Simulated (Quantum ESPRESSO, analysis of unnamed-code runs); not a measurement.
Some values are withheld and marked by numbers in brackets.

### Vibrations at B_Si-H in Si (Fd-3m) from displaced atoms (Quantum ESPRESSO)

The cell holds 65 atoms: 63 Si, 1 B and 1 H. Its edges and angles: a = 10.936 Å, b = 10.936 Å, c = 10.936 Å, α = 90.0°, β = 90.0°, γ = 90.0°. It derives from Si. Nearest the centre at fractional (0.438, 0.438, 0.562): H65 at 0.16 Å, Si16 at 1.47 Å, B57 at 1.50 Å, Si61 at 2.82 Å, Si23 at 2.82 Å, Si38 at 2.82 Å, Si42 at 3.05 Å, Si27 at 3.05 Å.

| Property | Result |
| --- | --- |
| method | Quantum ESPRESSO plane-wave DFT, PBE, GBRV 1.5 PBE potentials; relaxation of all atoms of a defect supercell at fixed charge in a uniform background (and 2 further levels or steps) |
| program | Quantum ESPRESSO 7.5 and analysis of the unnamed code runs 0.2.0 |
| settings of one run | cutoff 612.256 eV, 136 bands, valence H: 1.0, Si: 4.0, B: 3.0 e, potential kinds H: us, Si: us, B: us |
| cost | 37 runs, 55 min in all on 4 MPI ranks of Arm Neoverse V1, shared host (the runs of this entry) |
| notes | The program’s warnings: negative rho. Limits: harmonic modes at zero temperature, one cell at the zone centre, and PBE’s own bond lengths, which move frequencies by a few per cent; hydrogen in a bridge or a short hydrogen bond is strongly anharmonic, and modes on the outer displaced atoms depend on the cut. |
| atoms displaced | 6 |
| highest modes | [1] |
| highest mode lies on | [2] |

Fill in the bracketed values.

[1] highest modes (Si63BH (B_Si-H)): 1876, 638 (2 modes), 536, 390 cm⁻¹. The highest mode lies at 1876 cm⁻¹, with a share of 0.98 on H65.
[2] highest mode lies on (Si63BH (B_Si-H)): H65, share 0.98. The highest mode lies at 1876 cm⁻¹, with a share of 0.98 on H65.

[Hosts, paths, dates, database ids (printed as entryN), source tags and the programs' standing remarks are cut or masked in the printed files.]
